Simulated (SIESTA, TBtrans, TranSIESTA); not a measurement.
# 1,3-propanediamine between two Cu chains: electron transport, part 5 of 5

Wanted: T(E) and the current-voltage curve of 1,3-propanediamine between two Cu chains. The current runs along the third cell vector; the first and last atoms are layers of the leads.

SIESTA 5.4.2, TranSIESTA 5.4.2 and TBtrans 5.4.2; PBEsol, numerical atomic orbitals (SZP), PseudoDojo norm-conserving files converted to PSML; Green functions with half-infinite leads (the session's first sound run).

So far, transmission at the Fermi level: step 4 (transmission at zero bias) 0.0106; step 6 (bias -0.3 V) 0.00908. Also open channels of the lead: step 4 1.000.

In doubt: a PseudoDojo file used here is known to give poor structures and forces, which bears on pressures, cells, forces and phonons.

**8. Transmission and current under bias, bias -0.6 V**

This step: PBEsol, numerical atomic orbitals (SZP), PseudoDojo norm-conserving files converted to PSML; open system by non-equilibrium Green functions (TBtrans 5.4.2).

Contents of TBT.fdf:

```
TS.Voltage -0.6 eV
%block TBT.k
  1 0 0 0.0
  0 1 0 0.0
  0 0 1 0.0
%endblock TBT.k
%block TBT.Contour.line
  from -2.0125 eV to 2.0125 eV
  delta 0.025 eV
  method mid-rule
%endblock TBT.Contour.line
TBT.T.Bulk true
TBT.DOS.Gf true
TBT.T.Eig 3
TBT.Elecs.Eta 0.0001 eV
TBT.DOS.A true
TBT.Current.Orb true
%include DEV.fdf
```

Started as:

```sh
$ OMP_NUM_THREADS=1 mpirun -n 2 tbtrans TBT.fdf > main.tbt-0.6.out
```

The log of the run:

```text
[set-up: chosen lines alone; mixer, timer, moment and ruler lines and repeats of a warning are left out throughout]
                           *  WELCOME TO TBtrans  *
reinit: Reading from file TBT.fdf
reinit: System Label: DEV
tbt: Number of transport k-points = 1
tbt: Electronic temperature (reference)             =  300.0000 K
tbt: Voltage                                        =   -0.6000 Volts
tbt:           >> Electrodes <<
tbt: >> Left
tbt:   Chemical shift                               =   -0.300000 eV
tbt:   Electronic temperature                       =  300.000000 K
[...]
tbt:   Electronic temperature                       =  300.000000 K
tbt:   Electrode self-energy imaginary Eta          =  0.1000E-03 eV
ts:              >> TBtrans contour <<
 Left principal cell is perfect!
 Right principal cell is perfect!
Region (19): [A]-device
  [ 5 -- 23 ]
  [ 1 -- 4 ]
  [ 5 -- 6 ]
  [ 24 -- 27 ]
  [ 22 -- 23 ]
Region (4): [TRI] device region
tbt: [memory] sum of electrode and sparse: 948.363 kB
tbt: Estimated file size of DEV.TBT.nc: 8.060 MB
[...]
Currents (ensure entire Fermi function window):
Left -> Right, V [V] / I [A]: -.600000     V / -.172523E-06 A
Left -> Right, V [V] / P [W]: -.600000     V / -.467127E-07 W
```

The job ended after 2 s (2 MPI ranks of Arm Neoverse V2, shared host; peak memory 0.23 GiB).

One spin; bias -0.6 V. The transmission by energy, zero at the mean Fermi level:

energy (eV), log10 transmission and a bar from the least value:
```
   -2.000       -3.0 ############
   -1.900       -2.1 ##################
   -1.800       -2.5 ###############
   -1.700       -2.8 #############
   -1.600       -3.3 ##########
   -1.500       -3.3 #########
   -1.400       -1.4 #######################
   -1.375       -1.2 ########################
   -1.300       -1.7 #####################
   -1.200       -2.1 ##################
   -1.100       -2.1 ##################
   -1.000       -2.3 #################
   -0.900       -2.2 ##################
   -0.800       -1.7 #####################
   -0.700       -2.2 #################
   -0.600       -2.1 ##################
   -0.500       -2.0 ###################
   -0.400       -2.0 ###################
   -0.300       -2.0 ###################
   -0.200       -2.1 ##################
   -0.100       -2.1 ##################
    0.000       -2.1 ##################
    0.100       -2.1 ##################
    0.200       -2.2 #################
    0.300       -2.4 ################
    0.400       -2.6 ###############
    0.500       -2.7 ##############
    0.600       -2.9 #############
    0.700       -3.0 ############
    0.800       -3.2 ##########
    0.900       -3.4 #########
    1.000       -3.8 ######
    1.100       -4.7 
    1.200       -4.6 
    1.300       -3.6 ########
    1.400       -3.0 ############
    1.500       -2.6 ###############
    1.600       -2.2 #################
    1.700       -1.8 ####################
    1.800       -1.4 #######################
    1.900       -0.9 ##########################
    2.000       -0.4 ##############################
```

The current is -0.345 μA for both spins, so I/V is 0.00742 G0. TBtrans prints one spin, half of that.

**9. Self-consistent junction under bias, bias -0.9 V**

This step: PBEsol, numerical atomic orbitals (SZP), PseudoDojo norm-conserving files converted to PSML; open system by non-equilibrium Green functions (TranSIESTA 5.4.2).

The bias moves on to -0.9 V from the last converged density.

Contents of DEV.fdf:

```
SystemLabel DEV
NumberOfAtoms 27
NumberOfSpecies 4
%block ChemicalSpeciesLabel
  1 29 Cu
  2 1 H
  3 7 N
  4 6 C
%endblock ChemicalSpeciesLabel
LatticeConstant 1.0 Ang
%block LatticeVectors
  9.435306 0.000000 0.000000
  0.000000 9.000000 0.000000
  0.000000 0.000000 33.863172
%endblock LatticeVectors
AtomicCoordinatesFormat Ang
%block AtomicCoordinatesAndAtomicSpecies
  4.717653 4.500000 1.150000 1
  4.717653 4.500000 3.450000 1
  4.717653 4.500000 5.750000 1
  4.717653 4.500000 8.050000 1
  4.717653 4.500000 10.350000 1
  4.717653 4.500000 12.650000 1
  3.338071 3.685817 14.463785 2
  3.338067 5.314173 14.463787 2
  3.951644 4.499997 14.464974 3
  5.419219 3.617738 15.660391 2
  5.419215 5.382258 15.660393 2
  4.770064 4.499997 15.673171 4
  3.250003 3.616951 16.931585 2
  3.250000 5.383034 16.931586 2
  3.902105 4.499994 16.931586 4
  4.770065 4.499995 18.190001 4
  5.419217 5.382256 18.202779 2
  5.419218 3.617736 18.202782 2
  3.951644 4.499997 19.398199 3
  3.338069 5.314175 19.399384 2
  3.338069 3.685819 19.399387 2
  4.717653 4.500000 21.213172 1
  4.717653 4.500000 23.513172 1
  4.717653 4.500000 25.813172 1
  4.717653 4.500000 28.113172 1
  4.717653 4.500000 30.413172 1
  4.717653 4.500000 32.713172 1
%endblock AtomicCoordinatesAndAtomicSpecies
XC.Functional GGA
XC.Authors PBEsol
PAO.BasisSize SZP
PAO.EnergyShift 0.01 Ry
PAO.SplitNorm 0.15
Mesh.Cutoff 300 Ry
ElectronicTemperature 300 K
Spin non-polarized
MaxSCFIterations 120
SCF.MustConverge true
SCF.DM.Tolerance 0.002
SCF.H.Tolerance 0.03 eV
TS.SCF.DM.Tolerance 0.0001
TS.SCF.H.Tolerance 3.675e-04 Ry
SCF.Mixer.Method Pulay
SCF.Mixer.Weight 0.1
SCF.Mixer.History 4
WriteMullikenPop 1
%block kgrid.MonkhorstPack
  1 0 0 0.0
  0 1 0 0.0
  0 0 5 0.0
%endblock kgrid.MonkhorstPack
%block TS.Elecs
  Left
  Right
%endblock TS.Elecs
%block TS.Elec.Left
  HS ELEC.TSHS
  DM-init bulk
  chemical-potential Left
  semi-inf-direction -A3
  electrode-position 1
  bulk true
  Eta 0.0001 eV
  Out-of-core true
  tbt.Out-of-core false
%endblock TS.Elec.Left
%block TS.Elec.Right
  HS ELEC.TSHS
  DM-init bulk
  chemical-potential Right
  semi-inf-direction +A3
  electrode-position end -1
  bulk true
  Eta 0.0001 eV
  Out-of-core true
  tbt.Out-of-core false
%endblock TS.Elec.Right
%block TS.ChemPots
  Left
  Right
%endblock TS.ChemPots
%block TS.ChemPot.Left
  mu V/2
  contour.eq
    begin
      C-Left
      T-Left
    end
%endblock TS.ChemPot.Left
%block TS.Contour.C-Left
  part circle
  from -130.0 eV + V/2 to -10 kT + V/2
  points 40
  method g-legendre
%endblock TS.Contour.C-Left
%block TS.Contour.T-Left
  part tail
  from prev to inf
  points 10
  method g-fermi
%endblock TS.Contour.T-Left
%block TS.ChemPot.Right
  mu -V/2
  contour.eq
    begin
      C-Right
      T-Right
    end
%endblock TS.ChemPot.Right
%block TS.Contour.C-Right
  part circle
  from -130.0 eV - V/2 to -10 kT - V/2
  points 40
  method g-legendre
%endblock TS.Contour.C-Right
%block TS.Contour.T-Right
  part tail
  from prev to inf
  points 10
  method g-fermi
%endblock TS.Contour.T-Right
TS.Elecs.Neglect.Principal true
TS.Contours.Eq.Pole 2.5 eV
%block TS.Contours.nEq
  neq
%endblock TS.Contours.nEq
%block TS.Contour.nEq.neq
  part line
  from -|V|/2 - 5 kT to |V|/2 + 5 kT
  delta 0.02 eV
  method mid-rule
%endblock TS.Contour.nEq.neq
SaveElectrostaticPotential true
DM.UseSaveDM true
SolutionMethod transiesta
TS.Voltage -0.9 eV
TS.SCF.dQ.Converge false
TS.Contours.nEq.Eta 0.005 eV
```

Started as:

```sh
$ OMP_NUM_THREADS=1 mpirun -n 2 siesta DEV.fdf > main.scf-0.9.out
```

The log of the run:

```text
[...]
initatomlists: Number of atoms, orbitals, and projectors:     27   241   306
siesta: k-grid: Number of k-points = 3
ts: Voltage                                         =   -0.9000 Volts
Attempting to read DM, EDM from TSDE file... Succeeded...
InitMesh: MESH = 100 x 96 x 360 = 3456000
[...]
iscf     Eharris(eV)        E_KS(eV)     FreeEng(eV)     dDmax    Ef(eV) dHmax(eV)
[...]
ts-scf:   22   -74770.214032   -74770.211915   -74770.211915  0.000459 -3.050874  0.013303
ts-q:   107.352    75.638     0.421    75.638     0.422 -0.168E+00
[...]
ts-q:   107.351    75.638     0.421    75.638     0.422 -0.168E+00
ts-scf:   25   -74770.210490   -74770.210410   -74770.210410  0.000014 -3.050874  0.001620
[...]
SCF Convergence by DM+H criterion
max |DM_out - DM_in|         :     0.0000136935
max |H_out - H_in|      (eV) :     0.0016196939
     Q(TS) - Q(dev)          :    -0.1679108325
SCF cycle converged after 25 iterations
Total charge                  [Q]  :    259.83209
Excess charge                [dQ]  : -1.67911E-01
siesta:         Total =  -63002.548041
siesta:         Fermi =      -3.050874
dhscf: Vacuum level (max, mean) =    0.482509   -0.668058 eV
Job completed
```

Wall time 40 s (2 MPI ranks); peak memory 0.83 GiB.

Electrostatic, mean over the points within 1.5 Å of the atoms' projections. The potential energy less that at 0 V, bias -0.9 V by z:

| z (Å) | potential energy less that at 0 V, bias -0.9 V (eV) |
| --- | --- |
| 0 | -0.45 |
| 2 | -0.439 |
| 4 | -0.429 |
| 6 | -0.422 |
| 8 | -0.428 |
| 10 | -0.412 |
| 12 | -0.386 |
| 14 | -0.240 |
| 16 | -0.0691 |
| 18 | 0.100 |
| 20 | 0.266 |
| 22 | 0.396 |
| 24 | 0.415 |
| 26 | 0.430 |
| 28 | 0.425 |
| 30 | 0.432 |
| 32 | 0.443 |

The open region is not held to a fixed charge; it ends 0.17 electron under neutrality, which is much: levels can be shifted.

**10. Comparing the runs**

The runs compared:

| bias (V) | excess charge of the open region (e) |
| --- | --- |
| -0.9 | -0.168 |
| -0.6 | -0.168 |
| -0.3 | -0.168 |

The runs together. Table of potential energy less that at 0 V by z:

| z (Å) | -0.9 (eV) | -0.6 (eV) | -0.3 (eV) |
| --- | --- | --- | --- |
| 0 | -0.45 | -0.3 | -0.150 |
| 1 | -0.445 | -0.296 | -0.148 |
| 2 | -0.439 | -0.293 | -0.146 |
| 3 | -0.434 | -0.289 | -0.145 |
| 4 | -0.429 | -0.286 | -0.143 |
| 5 | -0.425 | -0.283 | -0.142 |
| 6 | -0.422 | -0.282 | -0.141 |
| 7 | -0.422 | -0.282 | -0.141 |
| 8 | -0.428 | -0.285 | -0.143 |
| 9 | -0.426 | -0.284 | -0.142 |
| 10 | -0.412 | -0.275 | -0.137 |
| 11 | -0.411 | -0.275 | -0.137 |
| 12 | -0.386 | -0.258 | -0.129 |
| 13 | -0.324 | -0.217 | -0.109 |
| 14 | -0.240 | -0.162 | -0.0815 |
| 15 | -0.154 | -0.105 | -0.0532 |
| 16 | -0.0691 | -0.0483 | -0.0250 |
| 17 | 0.0157 | 0.00829 | 0.00320 |
| 18 | 0.100 | 0.0647 | 0.0314 |
| 19 | 0.184 | 0.120 | 0.0593 |
| 20 | 0.266 | 0.176 | 0.0872 |
| 21 | 0.341 | 0.227 | 0.113 |
| 22 | 0.396 | 0.264 | 0.132 |
| 23 | 0.414 | 0.276 | 0.138 |
| 24 | 0.415 | 0.277 | 0.138 |
| 25 | 0.430 | 0.286 | 0.143 |
| 26 | 0.430 | 0.286 | 0.143 |
| 27 | 0.425 | 0.283 | 0.142 |
| 28 | 0.425 | 0.283 | 0.142 |
| 29 | 0.428 | 0.285 | 0.143 |
| 30 | 0.432 | 0.288 | 0.144 |
| 31 | 0.437 | 0.292 | 0.146 |
| 32 | 0.443 | 0.295 | 0.147 |
| 33 | 0.448 | 0.299 | 0.149 |

**11. Transmission and current under bias, bias -0.9 V**

This step: PBEsol, numerical atomic orbitals (SZP), PseudoDojo norm-conserving files converted to PSML; open system by non-equilibrium Green functions (TBtrans 5.4.2).

TBT.fdf, as its differences from that of step 8:

```diff
@@ -1,2 +1,2 @@
-TS.Voltage -0.6 eV
+TS.Voltage -0.9 eV
 %block TBT.k
```

Started as:

```sh
$ OMP_NUM_THREADS=1 mpirun -n 2 tbtrans TBT.fdf > main.tbt-0.9.out
```

The log of the run:

```text
[set-up: chosen lines alone; mixer, timer, moment and ruler lines and repeats of a warning are left out throughout]
                           *  WELCOME TO TBtrans  *
reinit: Reading from file TBT.fdf
reinit: System Label: DEV
tbt: Number of transport k-points = 1
tbt: Electronic temperature (reference)             =  300.0000 K
tbt: Voltage                                        =   -0.9000 Volts
tbt:           >> Electrodes <<
tbt: >> Left
tbt:   Chemical shift                               =   -0.450000 eV
tbt:   Electronic temperature                       =  300.000000 K
[...]
tbt:   Electronic temperature                       =  300.000000 K
tbt:   Electrode self-energy imaginary Eta          =  0.1000E-03 eV
ts:              >> TBtrans contour <<
 Left principal cell is perfect!
 Right principal cell is perfect!
Region (19): [A]-device
  [ 5 -- 23 ]
  [ 1 -- 4 ]
  [ 5 -- 6 ]
  [ 24 -- 27 ]
  [ 22 -- 23 ]
Region (4): [TRI] device region
tbt: [memory] sum of electrode and sparse: 948.363 kB
tbt: Estimated file size of DEV.TBT.nc: 8.060 MB
[...]
Currents (ensure entire Fermi function window):
Left -> Right, V [V] / I [A]: -.900000     V / -.221102E-06 A
Left -> Right, V [V] / P [W]: -.900000     V / -.915035E-07 W
```

It took 2 s on 2 MPI ranks; peak memory 0.23 GiB.

One spin; bias -0.9 V. Transmission against energy, zero at the mean Fermi level:

energy (eV), log10 transmission and a bar from the least value:
```
   -2.000       -2.2 ################
   -1.800       -2.5 ##############
   -1.600       -2.8 ############
   -1.400       -3.0 ##########
   -1.250       -1.2 #######################
   -1.200       -1.5 #####################
   -1.000       -2.0 ##################
   -0.800       -2.2 ################
   -0.600       -2.3 ################
   -0.400       -2.1 #################
   -0.200       -2.2 ################
    0.000       -2.2 ################
    0.200       -2.2 ################
    0.400       -2.3 ###############
    0.600       -2.8 ############
    0.800       -3.2 #########
    1.000       -3.8 #####
    1.200       -4.5 
    1.400       -3.0 ###########
    1.600       -2.1 #################
    1.800       -1.3 #######################
    2.000       -0.2 ##############################
```

The current is -0.442 μA for both spins, so I/V is 0.00634 G0. TBtrans prints one spin, half of that. By hand: Landauer's sum over the window from -0.45 to 0.45 eV: T at five even points is 0.00882, 0.00666, 0.00610, 0.00616, 0.00319, Simpson's rule gives a mean of 0.00629, and I ≈ 77.48 µS × 0.00629 × -0.9 V = -0.439 μA, with sharp Fermi edges.

**12. Side by side**

Results by setting:

| bias (V) | current (A, both spins) |
| --- | --- |
| -0.9 | -4.42e-7 |
| -0.6 | -3.45e-7 |
| -0.3 | -2.08e-7 |

The runs together. The transmission by energy, zero at the mean Fermi level:

| energy (eV) | -0.9 | -0.6 | -0.3 |
| --- | --- | --- | --- |
| -2.000 | 0.00619 | 9.7e-4 | 1.1e-6 |
| -1.800 | 0.00299 | 0.00322 | 0.00616 |
| -1.600 | 0.00142 | 5.6e-4 | 0.00519 |
| -1.500 | 7.0e-4 | 4.8e-4 | 0.0860 |
| -1.400 | 9.4e-4 | 0.0412 | 0.0193 |
| -1.250 | 0.0638 | 0.00554 | 0.00919 |
| -1.200 | 0.0323 | 0.00806 | 0.0138 |
| -1.000 | 0.0101 | 0.00515 | 0.00860 |
| -0.800 | 0.00619 | 0.0220 | 0.00645 |
| -0.600 | 0.00549 | 0.00847 | 0.00865 |
| -0.400 | 0.00818 | 0.00980 | 0.0102 |
| -0.200 | 0.00655 | 0.00847 | 0.0101 |
| 0.000 | 0.00610 | 0.00739 | 0.00908 |
| 0.200 | 0.00616 | 0.00651 | 0.00444 |
| 0.400 | 0.00455 | 0.00268 | 0.00230 |
| 0.600 | 0.00159 | 0.00138 | 0.00129 |
| 0.800 | 6.8e-4 | 6.4e-4 | 6.2e-4 |
| 1.000 | 1.5e-4 | 1.5e-4 | 1.5e-4 |
| 1.200 | 3.1e-5 | 2.3e-5 | 1.9e-5 |
| 1.400 | 0.00111 | 9.7e-4 | 9.0e-4 |
| 1.600 | 0.00759 | 0.00652 | 0.00602 |
| 1.800 | 0.0539 | 0.0417 | 0.0368 |
| 2.000 | 0.612 | 0.436 | 0.364 |

**13. Current against voltage**

This step: PBEsol, numerical atomic orbitals (SZP), PseudoDojo norm-conserving files converted to PSML; open system by non-equilibrium Green functions (SIESTA post-processed).

The currents of all voltages are gathered, beside the estimate that a fixed zero-bias T(E) would give.

Current through one cell, both spins against bias:

| bias (V) | self-consistent (μA) | from the zero-bias transmission (μA) |
| --- | --- | --- |
| 0.000 | 0 | 0 |
| -0.300 | -0.208 | -0.218 |
| -0.600 | -0.345 | -0.395 |
| -0.900 | -0.442 | -0.543 |

**14. Results**

```json
{
 "conductance, first run": "0.0105 G₀",
 "current at -0.9 V, first run": "-0.442 μA"
}
```

The junction conducts 0.0105 G0 at zero bias and carries -0.442 μA at -0.9 V. The junction passes 0.54 % of what the lead's channels allow (their thermal mean is 1.96), which is tunnelling. At -0.9 V the self-consistent current is 0.81 times what the zero-bias transmission gives. The geometry stands as built, unrelaxed; at zero bias the first case bears forces up to 3.5 eV/Å on atoms away from the electrode layers. The open region's charge is off by over 0.1 electron in 4 of the runs shown, so levels there can be shifted. Semilocal functionals misplace molecular levels, as a rule towards the Fermi level. A band edge of the lead lies within 0.04 eV of the Fermi level in the case first run, so small shifts move those values. The leads are evenly spaced chains of single atoms, an idealisation: real ones can dimerise or buckle, and some carry moments.

[Logs are printed without paths, hosts, clocks, repeated set-up lines and the standing remarks that a program may print on its own settings, such as how far it seeks lower states.]

[Hosts, paths, dates, database ids (printed as entryN), source tags and the programs' standing remarks are cut or masked in the printed files.]

[The hand estimate by Mott's formula is printed only where it lies within 25 % of the full integral.]
